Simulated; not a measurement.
**MnS (Fm-3m): electron–phonon coupling and resistivity**

Question: is the lattice of MnS (Fm-3m) stable, and if so, what are its coupling constant and resistivity?

Calculated with an electronic-structure code; DFT PBE, scalar-relativistic, plane waves, PAW; PAW set soft_1.

### Step 1. Set-up

The structure is cubic, space group Fm-3m (No. 225). Conventional cell: a = 5.209 Å, b = 5.209 Å, c = 5.209 Å, α = 90.00°, β = 90.00°, γ = 90.00°. Mn has 6 S at 2.60 Å nearest. S has 6 Mn at 2.60 Å nearest. Farther neighbours and most contacts between anions are not listed.

### Step 2. Relaxing cell and atoms

Lattice constant and positions set the bands and the force constants, so the cell is relaxed first.

File input.yaml:

```yaml
crystal:
  lattice:
    - [0.0, 2.6045, 2.6045]
    - [2.6045, 0.0, 2.6045]
    - [2.6045, 2.6045, 0.0]
  atoms:
    - { symbol: Mn, position: [0.0, 0.0, 0.0], spin: 4.6 }
    - { symbol: S, position: [0.5, 0.5, 0.5], spin: 0.15 }
kpoints:
  mp_grid: { grid: [10, 10, 10] }
hamiltonian:
  xc: pbe
  pseudopotentials: { kind: paw, paw: { folder: soft_1 } }
scf:
  occupations: { method: gaussian, width: 0.1 }
output:
  forces: true
  stress: true
  eigenvalues: true
  populations: true
magnetization:
  spin_polarized: true
relax:
  adjacent_minimum: "off"
  f_tol: 0.005
  max_steps: 80
  cell: { stress_tol: 0.05 }
```

Launch:

```
$ dft run input.yaml --threads 4 --pin off --max-ram 12288MiB --backend cpu --events-out ev --progress --plain --runs-dir out
```

Numbers of over 12 decimals in the logs are rounded to 6 here.

The log of the run:

```text
Engine: dft, x86_64-unknown-linux-gnu
Pseudopotentials: kind: paw
Pseudopotential: Mn, paw, valence charge 15, recommended cutoff 420 eV (normal), soft_1/Mn.paw
Pseudopotential: S, paw, valence charge 6, recommended cutoff 420 eV (normal), soft_1/S.paw
Functional definition: PBE
  parameter kappa = 0.804
  parameter beta = 0.066725
  exchange = pbe_x(kappa = kappa, mu = beta*pi^2/3)
  correlation = pbe_c(beta = beta)
Crystal: 2 atoms, lattice volume = 35.335 Å³
Basis set: ecut = 420 eV, 701 PW (Γ), exchange–correlation on 50×50×50 points (8 copies of the dense FFT grid, shifted against one another)
Bands: 17, of which v1, the nominal top of the filled ones, is band 11 counted from 1 (10 counted from 0)
Symmetry: 48 space group operations
Space group: Fm-3m (ITA 225), of the structure as read, at distance tolerance 3.3e-5 Å
Magnetic group: BNS 225.116 (UNI 1618), of the structure as read, at distance tolerance 3.3e-5 Å
k-points: 47 of 1000
Non-local potential: Mn, projectors of the file, l = 0: 3, l = 1: 2, l = 2: 3, l = 3: 1
Non-local potential: S, projectors of the file, l = 0: 2, l = 1: 2, l = 2: 1
PAW form: soft (Blöchl's): semilocal exchange-correlation on the pseudo side does not see the compensation charge
PAW one-centre angular grid: Mn, 590 points (default); XC on 64 Gauss nodes
PAW one-centre angular grid: S, 110 points (default); XC on 64 Gauss nodes
Initial density: superposition of atomic densities (chi_scale 0.1, normalization cell, long waves kept (reshape's long-wave potential 0.00 eV rms))
Starting moments: Σ|m| = 4.75 μB on 2 of 2 sites
Initial wavefunctions: pseudopotential atomic-orbital guess
Functional: x = pbe(κ = 0.804, μ = 0.219515), c = pbe(β = 0.066725)
SCF iter   1: F=—  HF=-4801.246402 eV  |F-HF|=—  |Δ(HF+E_count)|=         —  Δρ=5.40e-2 (↑5.40e-2 ↓4.08e-2)  dr2=2.87e0  dr2_m=2.33e-2  M=4.579 μB ∫|m|=4.579 μB  β_m=0.30  ethr=3.10e-3  ⟨swp⟩=6.0  Hψ=8546  notcnv=0
Mixer restart at iter 1: flushing history
preconditioner: auto → Kerker (q_TF=auto, 2.502 Å⁻¹)  [metal: Δε(μ)=0.014 eV  Ē_g=9.430 eV  σ=0.100 eV  W_gap=0.08  n_scr=14 (ndim 8)  ℏωp=22.5 eV  f_vac=0.000  D(μ)=1.27/eV (n_scr^D=14)]
spin=Collinear: Kerker preconditioning applied to the charge; magnetization (m = ρ↑ − ρ↓) channel mixes plain (no charge-response kernel on spin).
SCF iter   2: F=—  HF=-4801.360968 eV  |F-HF|=—  |Δ(HF+E_count)|=   1.15e-1  Δρ=2.32e-2 (↑2.23e-2 ↓2.32e-2)  dr2=7.88e-1  dr2_m=2.16e-3  M=4.591 μB ∫|m|=4.591 μB  β_m=0.42  ethr=3.10e-3  ⟨swp⟩=2.5  Hψ=3475  notcnv=0  defer=151
SCF iter   3: F=—  HF=-4801.647607 eV  |F-HF|=—  |Δ(HF+E_count)|=   2.87e-1  Δρ=7.91e-3 (↑5.65e-3 ↓7.91e-3)  dr2=7.18e-2  dr2_m=1.63e-3  M=4.621 μB ∫|m|=4.622 μB  β_m=0.58  ethr=3.10e-3  ⟨swp⟩=2.1  Hψ=2468  notcnv=0  defer=150
SCF iter   4: F=—  HF=-4801.791847 eV  |F-HF|=—  |Δ(HF+E_count)|=         —  Δρ=5.52e-3 (↑4.05e-3 ↓5.52e-3)  dr2=2.74e-2  dr2_m=2.45e-3  M=4.702 μB ∫|m|=4.702 μB  β_m=0.58  ethr=3.42e-4  ⟨swp⟩=2.3  Hψ=2680  notcnv=0  defer=148
Mixer restart at iter 4: flushing history
SCF iter   5: F=—  HF=-4801.816081 eV  |F-HF|=—  |Δ(HF+E_count)|=   2.42e-2  Δρ=4.17e-3 (↑3.10e-3 ↓4.17e-3)  dr2=1.54e-2  dr2_m=2.12e-3  M=4.722 μB ∫|m|=4.722 μB  β_m=0.55  ethr=1.31e-4  ⟨swp⟩=2.4  Hψ=2472  notcnv=0  defer=147
SCF iter   6: F=—  HF=-4801.823856 eV  |F-HF|=—  |Δ(HF+E_count)|=   7.78e-3  Δρ=1.32e-3 (↑1.18e-3 ↓1.32e-3)  dr2=2.90e-3  dr2_m=7.86e-6  M=4.736 μB ∫|m|=4.736 μB  β_m=0.66  ethr=7.33e-5  ⟨swp⟩=2.0  Hψ=2152  notcnv=0  defer=147
SCF iter   7: F=—  HF=-4801.821925 eV  |F-HF|=—  |Δ(HF+E_count)|=   1.93e-3  Δρ=9.46e-4 (↑7.77e-4 ↓9.46e-4)  dr2=4.20e-4  dr2_m=2.41e-5  M=4.741 μB ∫|m|=4.741 μB  β_m=0.76  ethr=1.38e-5  ⟨swp⟩=2.2  Hψ=2522  notcnv=0  defer=147
SCF iter   8: F=—  HF=-4801.823385 eV  |F-HF|=—  |Δ(HF+E_count)|=   1.46e-3  Δρ=3.88e-4 (↑2.11e-4 ↓3.88e-4)  dr2=7.40e-5  dr2_m=7.26e-6  M=4.736 μB ∫|m|=4.736 μB  β_m=0.88  ethr=2.00e-6  ⟨swp⟩=2.1  Hψ=2389  notcnv=0  defer=147
SCF iter   9: F=—  HF=-4801.823576 eV  |F-HF|=—  |Δ(HF+E_count)|=   1.91e-4  Δρ=1.53e-4 (↑9.56e-5 ↓1.53e-4)  dr2=1.02e-5  dr2_m=3.27e-6  M=4.734 μB ∫|m|=4.734 μB  β_m=0.94  ethr=3.52e-7  ⟨swp⟩=2.1  Hψ=2098  notcnv=0  defer=147
SCF iter  10: F=—  HF=-4801.823590 eV  |F-HF|=—  |Δ(HF+E_count)|=   1.43e-5  Δρ=4.04e-5 (↑1.95e-5 ↓4.04e-5)  dr2=1.06e-6  dr2_m=1.34e-7  M=4.734 μB ∫|m|=4.734 μB  β_m=0.86  ethr=4.86e-8  ⟨swp⟩=2.1  Hψ=2235  notcnv=0  defer=146
SCF iter  11: F=—  HF=-4801.823591 eV  |F-HF|=—  |Δ(HF+E_count)|=   1.62e-7  Δρ=8.32e-6 (↑8.32e-6 ↓7.69e-6)  dr2=3.46e-8  dr2_m=1.47e-8  M=4.734 μB ∫|m|=4.734 μB  β_m=0.93  ethr=5.05e-9  ⟨swp⟩=2.2  Hψ=2167  notcnv=0  defer=146
SCF iter  12: F=-4801.823591 eV  HF=-4801.823591 eV  |F-HF|=2.73e-10  |Δ(HF+E_count)|=   3.78e-8  Δρ=1.27e-6 (↑8.85e-7 ↓1.27e-6)  dr2=1.32e-9  dr2_m=1.33e-10  M=4.734 μB ∫|m|=4.734 μB  ethr=1.65e-10  ⟨swp⟩=5.2  Hψ=6652  notcnv=0
SCF 1 converged in 12 iterations: F = -4801.823591 eV  dr2 = 1.32e-9
  greatest PAW one-centre occupation: 1.000 electrons in one spin orbital (limit 2), on the Mn atom at site 0 (counted from 0), in its partial waves of l = 1
relax step   1: F+E_penalty+E_count = -4801.82359055 eV  Δ(F+E_penalty+E_count) = +0.000e0 eV  max|allowed force component| = 1.735e-29 eV/Å  Δτ_max = 0.0000 Å  P = -2.624 GPa  Ω = 35.335 Å³  (12 SCF iters, dr2 threshold 1.00e-7 eV, accepted)
Crystal: 2 atoms, lattice volume = 34.311 Å³
Basis set: ecut = 420 eV, 645 PW (Γ), exchange–correlation on 50×50×50 points (8 copies of the dense FFT grid, shifted against one another)
Initial density: handed on by an earlier stage of this run
Starting moments: Σ|m| = 4.75 μB on 2 of 2 sites; this step starts from the density that it was given
Initial wavefunctions: those handed on with the density
iter 1 solved again at ethr=3.95e-6 eV; its pass at ethr=3.10e-3 eV (dr2=8.30e-4 eV) is discarded
SCF iter   1: F=—  HF=-4801.834484 eV  |F-HF|=—  |Δ(HF+E_count)|=         —  Δρ=3.65e-3 (↑3.65e-3 ↓3.54e-3)  dr2=8.62e-4  dr2_m=3.88e-3  M=4.663 μB ∫|m|=4.663 μB  β_m=0.65  ethr=3.95e-6  ⟨swp⟩=1.7  Hψ=9830  notcnv=0
preconditioner: auto → none  [metal: Δε(μ)=0.043 eV  Ē_g=9.720 eV  σ=0.100 eV  W_gap=0.23  n_scr=0 (ndim 8)  ℏωp=22.9 eV  f_vac=0.000  D(μ)=1.01/eV (n_scr^D=8)]
SCF iter   2: F=—  HF=-4801.835632 eV  |F-HF|=—  |Δ(HF+E_count)|=   1.15e-3  Δρ=1.72e-3 (↑1.72e-3 ↓1.41e-3)  dr2=9.66e-5  dr2_m=7.37e-4  M=4.661 μB ∫|m|=4.661 μB  β_m=0.65  ethr=3.95e-6  ⟨swp⟩=2.0  Hψ=2185  notcnv=0
[...]
preconditioner: auto → none  [metal: Δε(μ)=0.038 eV  Ē_g=9.822 eV  σ=0.100 eV  W_gap=0.21  n_scr=0 (ndim 8)  ℏωp=23.1 eV  f_vac=0.000  D(μ)=1.30/eV (n_scr^D=14)]
SCF iter   2: F=—  HF=-4801.838958 eV  |F-HF|=—  |Δ(HF+E_count)|=   6.98e-4  Δρ=1.38e-3 (↑1.38e-3 ↓1.26e-3)  dr2=5.21e-5  dr2_m=5.16e-4  M=4.595 μB ∫|m|=4.595 μB  β_m=0.65  ethr=2.31e-6  ⟨swp⟩=2.0  Hψ=2183  notcnv=0
SCF iter   3: F=—  HF=-4801.839347 eV  |F-HF|=—  |Δ(HF+E_count)|=   3.90e-4  Δρ=3.97e-4 (↑1.07e-4 ↓3.97e-4)  dr2=8.59e-5  dr2_m=9.53e-6  M=4.591 μB ∫|m|=4.591 μB  β_m=0.59  ethr=2.48e-7  ⟨swp⟩=2.1  Hψ=2427  notcnv=0
SCF iter   4: F=—  HF=-4801.839419 eV  |F-HF|=—  |Δ(HF+E_count)|=   7.13e-5  Δρ=2.24e-4 (↑2.24e-4 ↓1.52e-4)  dr2=1.35e-6  dr2_m=1.05e-5  M=4.589 μB ∫|m|=4.589 μB  β_m=0.58  ethr=2.48e-7  ⟨swp⟩=2.0  Hψ=2502  notcnv=0
SCF iter   5: F=—  HF=-4801.839435 eV  |F-HF|=—  |Δ(HF+E_count)|=   1.62e-5  Δρ=6.77e-5 (↑3.48e-5 ↓6.77e-5)  dr2=2.39e-6  dr2_m=3.37e-7  M=4.589 μB ∫|m|=4.589 μB  β_m=0.79  ethr=6.41e-9  ⟨swp⟩=2.0  Hψ=2599  notcnv=0
SCF iter   6: F=—  HF=-4801.839446 eV  |F-HF|=—  |Δ(HF+E_count)|=   1.06e-5  Δρ=1.59e-5 (↑1.59e-5 ↓1.15e-5)  dr2=9.91e-8  dr2_m=4.30e-8  M=4.587 μB ∫|m|=4.587 μB  β_m=0.89  ethr=6.41e-9  ⟨swp⟩=2.3  Hψ=2632  notcnv=0
SCF iter   7: F=-4801.839446 eV  HF=-4801.839446 eV  |F-HF|=5.76e-9  |Δ(HF+E_count)|=   2.65e-7  Δρ=5.26e-6 (↑5.26e-6 ↓2.32e-6)  dr2=1.28e-8  dr2_m=2.66e-9  M=4.587 μB ∫|m|=4.587 μB  ethr=4.72e-10  ⟨swp⟩=3.0  Hψ=5584  notcnv=0
SCF 3 converged in 7 iterations: F = -4801.839446 eV  dr2 = 1.28e-8
relax step   3: F+E_penalty+E_count = -4801.83944588 eV  Δ(F+E_penalty+E_count) = -3.180e-3 eV  max|allowed force component| = 2.235e-30 eV/Å  Δτ_max = 0.0000 Å  P = +0.022 GPa  Ω = 33.531 Å³  energy of the carried Pulay correction = +1.025e-3 eV  (7 SCF iters, dr2 threshold 2.00e-7 eV, accepted)
Initial wavefunctions: pseudopotential atomic-orbital guess (no wavefunctions were taken with the density)
iter 1 solved again at ethr=7.72e-8 eV; its pass at ethr=3.10e-3 eV (dr2=1.62e-5 eV) is discarded
SCF iter   1: F=—  HF=-4801.838348 eV  |F-HF|=—  |Δ(HF+E_count)|=         —  Δρ=6.17e-5 (↑5.07e-5 ↓6.17e-5)  dr2=1.66e-6  dr2_m=5.61e-8  M=4.587 μB ∫|m|=4.587 μB  β_m=0.65  ethr=7.72e-8  ⟨swp⟩=3.9  Hψ=13557  notcnv=0
preconditioner: auto → none  [metal: Δε(μ)=0.038 eV  Ē_g=9.829 eV  σ=0.100 eV  W_gap=0.21  n_scr=0 (ndim 8)  ℏωp=23.1 eV  f_vac=0.000  D(μ)=1.37/eV (n_scr^D=14)]
SCF iter   2: F=—  HF=-4801.838348 eV  |F-HF|=—  |Δ(HF+E_count)|=   7.79e-7  Δρ=2.83e-5 (↑2.83e-5 ↓2.04e-5)  dr2=2.26e-7  dr2_m=3.25e-8  M=4.587 μB ∫|m|=4.587 μB  β_m=0.51  ethr=7.91e-9  ⟨swp⟩=2.1  Hψ=2103  notcnv=0
SCF iter   3: F=—  HF=-4801.838348 eV  |F-HF|=—  |Δ(HF+E_count)|=   7.42e-7  Δρ=1.81e-5 (↑1.81e-5 ↓1.09e-5)  dr2=4.59e-8  dr2_m=3.18e-8  M=4.587 μB ∫|m|=4.587 μB  β_m=0.49  ethr=1.08e-9  ⟨swp⟩=2.0  Hψ=2600  notcnv=0
SCF iter   4: F=—  HF=-4801.838348 eV  |F-HF|=—  |Δ(HF+E_count)|=   1.76e-7  Δρ=9.84e-6 (↑6.84e-6 ↓9.84e-6)  dr2=1.80e-8  dr2_m=1.45e-8  M=4.587 μB ∫|m|=4.587 μB  β_m=0.74  ethr=2.18e-10  ⟨swp⟩=2.5  Hψ=2198  notcnv=0
SCF iter   5: F=—  HF=-4801.838349 eV  |F-HF|=—  |Δ(HF+E_count)|=   2.60e-7  Δρ=9.43e-6 (↑9.43e-6 ↓5.76e-6)  dr2=8.71e-9  dr2_m=1.61e-8  M=4.587 μB ∫|m|=4.587 μB  β_m=0.82  ethr=8.57e-11  ⟨swp⟩=2.1  Hψ=2641  notcnv=0
SCF iter   6: F=—  HF=-4801.838349 eV  |F-HF|=—  |Δ(HF+E_count)|=   4.13e-9  Δρ=3.88e-6 (↑1.93e-6 ↓3.88e-6)  dr2=1.29e-8  dr2_m=3.55e-10  M=4.587 μB ∫|m|=4.587 μB  β_m=0.76  ethr=4.15e-11  ⟨swp⟩=3.0  Hψ=2931  notcnv=0
SCF iter   7: F=—  HF=-4801.838349 eV  |F-HF|=—  |Δ(HF+E_count)|=   2.22e-8  Δρ=2.56e-7 (↑1.79e-7 ↓2.56e-7)  dr2=6.63e-11  dr2_m=6.30e-13  M=4.587 μB ∫|m|=4.587 μB  β_m=0.88  ethr=4.15e-11  ⟨swp⟩=2.0  Hψ=2514  notcnv=0
SCF iter   8: F=—  HF=-4801.838349 eV  |F-HF|=—  |Δ(HF+E_count)|=  6.37e-10  Δρ=8.39e-8 (↑2.22e-8 ↓8.39e-8)  dr2=3.57e-12  dr2_m=3.81e-13  M=4.587 μB ∫|m|=4.587 μB  β_m=0.94  ethr=1.00e-12  ⟨swp⟩=2.6  Hψ=2517  notcnv=0
SCF iter   9: F=-4801.838349 eV  HF=-4801.838349 eV  |F-HF|=1.82e-12  |Δ(HF+E_count)|=  5.46e-12  Δρ=1.93e-8 (↑5.15e-9 ↓1.93e-8)  dr2=1.26e-13  dr2_m=3.84e-14  M=4.587 μB ∫|m|=4.587 μB  ethr=1.00e-12  ⟨swp⟩=4.2  Hψ=6109  notcnv=0
SCF 4 converged in 9 iterations: F = -4801.838349 eV  dr2 = 1.26e-13
relax step   4: F+E_penalty+E_count = -4801.83834875 eV  Δ(F+E_penalty+E_count) = +1.097e-3 eV  max|allowed force component| = 3.139e-30 eV/Å  Δτ_max = 0.0000 Å  P = +0.037 GPa  Ω = 33.531 Å³  stress off target by 3.66e-2 GPa  SCF on the basis re-selected at this cell (its energy is not comparable with the rows above)  (9 SCF iters)
basis re-selected at this cell: Δ(F+E_penalty+E_count) = +1.097e-3 eV, ΔP = +0.015 GPa vs the last step (what re-selecting the basis moved, of the pressure what is left beyond the Pulay correction that the steps carried, after the strain that the cell walked since its last selection, with what the two solves' SCF thresholds leave and, on support functions, any second-order correction that the steps lacked; it is no m [...]
SCF converged after 9 iterations
Magnetization: 4.5868 μB (12.7934 up, 8.2066 down)
Absolute magnetization: 4.5870 μB (∫|ρ↑−ρ↓|, with the PAW one-centre terms)
Spin contamination: 0.0353 ħ² per cell (⟨S²⟩ above its minimum at these occupations)
Per-site moments (μB) at R_I (Å): [(4.089830, 1.055755), (0.142278, 1.055755)]
Free energy (F): -4801.838349 eV
Harris-Foulkes:  -4801.838349 eV  (|F-HF|=1.82e-12)
Internal energy: -4801.831465 eV  (E = F + TS)
E sigma→0 (E₀):  -4801.834907 eV
Entropy (-TS):   -0.006883 eV (-3.442 meV/atom)
Fermi energy:    11.096981 eV
--- Per-component energies (eV) ---
  E_band       = -283.392783
  E_kinetic    = 419.837962
  E_local      = -2636.211167  (includes V_loc(G=0)·N_el)
  E_nonlocal   = 501.772068
  E_hartree    = 1009.090486
  E_xc         = -196.086732
  E_vxc        = -219.606974  (∫ρ·V_xc dr)
  E_paw        = -1941.201003  (= ΣΔE_a)
  E_vpaw       = -367.365731  (= ΣTr[D̂ρ^β])
  E_aug_tail   = 0.000104  (compensation charges beyond the density's cutoff)
  E_ewald      = -1959.033185
  E_smearing   = -0.006883  (= −TS)
  E_closure    = 0.000000  (closes the sum)
  Σ components = -4801.838349   (vs F -4801.838349, Δ=0.00e0)
--- Forces (eV/Å), atoms counted from 1 ---
  atom   1  Mn    -0.00000000     0.00000000    -0.00000000
  atom   2  S      0.00000000    -0.00000000     0.00000000
  max |Σ_I F_I| component: 4.50e-30 eV/Å
--- Stress (GPa, compression-positive) ---
        0.036637      -0.000000      -0.000000
       -0.000000       0.036637      -0.000000
       -0.000000      -0.000000       0.036637
  P = ⅓ Tr σ = 0.0366 GPa (0.366 kbar)
--- Band table (eV; the first three rows and the last of 94) ---
  k-point 0 ↑: bands = [... 7 lower, 7.6820, 7.7869, 7.7869, 9.1153, 9.1153, 9.1153, 13.1637, 19.6771, ... 2 higher]
  k-point 1 ↑: bands = [... 7 lower, 7.4235, 7.7501, 7.7501, 8.7334, 9.5180, 9.5180, 13.8094, 18.8557, ... 2 higher]
  k-point 2 ↑: bands = [... 7 lower, 6.8720, 7.8845, 7.8845, 8.4841, 10.2315, 10.2315, 14.7576, 18.1007, ... 2 higher]
  k-point 46 ↓: bands = [... 7 lower, 6.7546, 11.6207, 12.2097, 12.2788, 12.5783, 12.5906, 16.3271, 18.5679, ... 2 higher]
--- Relaxed structure (3 steps of the walk, 3 accepted, 1 SCFs on fresh bases) ---
  F+E_penalty+E_count = -4801.83834875 eV   max|allowed force component| = 3.139e-30 eV/Å   (the final SCF, on the basis selected at the relaxed cell)
  cell:  # Å, volume = 33.5311 Å³
    - [0, 2.559405, 2.559405]
    - [2.559405, 0, 2.559405]
    - [2.559405, 2.559405, 0]
  atoms:
    - { symbol: Mn, position: [0, 0, 0] }
    - { symbol: S, position: [0.5, 0.5, 0.5] }
--- Löwdin populations: 2 sites ---
  site symbol       q [e]    m [muB]
     0     Mn     14.0293     4.3458
     1      S      6.8076     0.2071
  spilling = 0.007768 (of n_electrons = 21.000000)
```

Elapsed: 3.9 s, on 4 threads of Intel Xeon Platinum 8488C (Sapphire Rapids), shared host; peak memory 0.4 GiB.

The steps of the relaxation:

| step | energy less that of the first step (eV) | largest force component (eV/Å) | pressure (GPa) | volume (Å³) |
| --- | --- | --- | --- | --- |
| 1 | 0.0000 | 0.0000 | -2.62 | 35.33 |
| 2 | -0.0127 | 0.0000 | -1.17 | 34.31 |
| 3 | -0.0159 | 0.0000 | 0.02 | 33.53 |
| 4* | -0.0148 | 0.0000 | 0.04 | 33.53 |

Relaxation steps marked * repeat the geometry before them on a plane-wave basis chosen anew for their cell, so energy and pressure can jump there.

Forces are held to the 48 operations that the run works with; a distortion that breaks them can't arise in this run.

```
conventional cell, symmetrised  before  after  change
                         a (Å)   5.209  5.119  -1.7 %
                         b (Å)   5.209  5.119  -1.7 %
                         c (Å)   5.209  5.119  -1.7 %
              volume (Å³/atom)   17.67  16.77  -5.1 %
```

The relaxed structure:

```
Mn S
1.0
     0.00000    2.55941    2.55941
     2.55941    0.00000    2.55941
     2.55941    2.55941    0.00000
Mn S
1 1
Cartesian
  0.0000 0.0000 0.0000
  2.5594 2.5594 2.5594
```

Numbers from this step:

* magnetization: 4.587 μB
* absolute magnetization: 4.587 μB
* site moments: 4.090, 0.1423 μB
* pressure: 0.03664 GPa
* volume per atom: 16.77 Å³/atom
* metallic on mesh: yes
* gap on the k-mesh: 0 eV

The largest force is now zero by symmetry and the largest stress component 0.037 GPa, small enough for phonons.

(Continued in part 2 of 6.)

[Logs are printed without paths, hosts, clocks, repeated set-up lines and the standing remarks that a program may print on its own settings, such as how far it seeks lower states.]

[Hosts, paths, dates, database ids (printed as entryN), source tags and the programs' standing remarks are cut or masked in the printed files.]
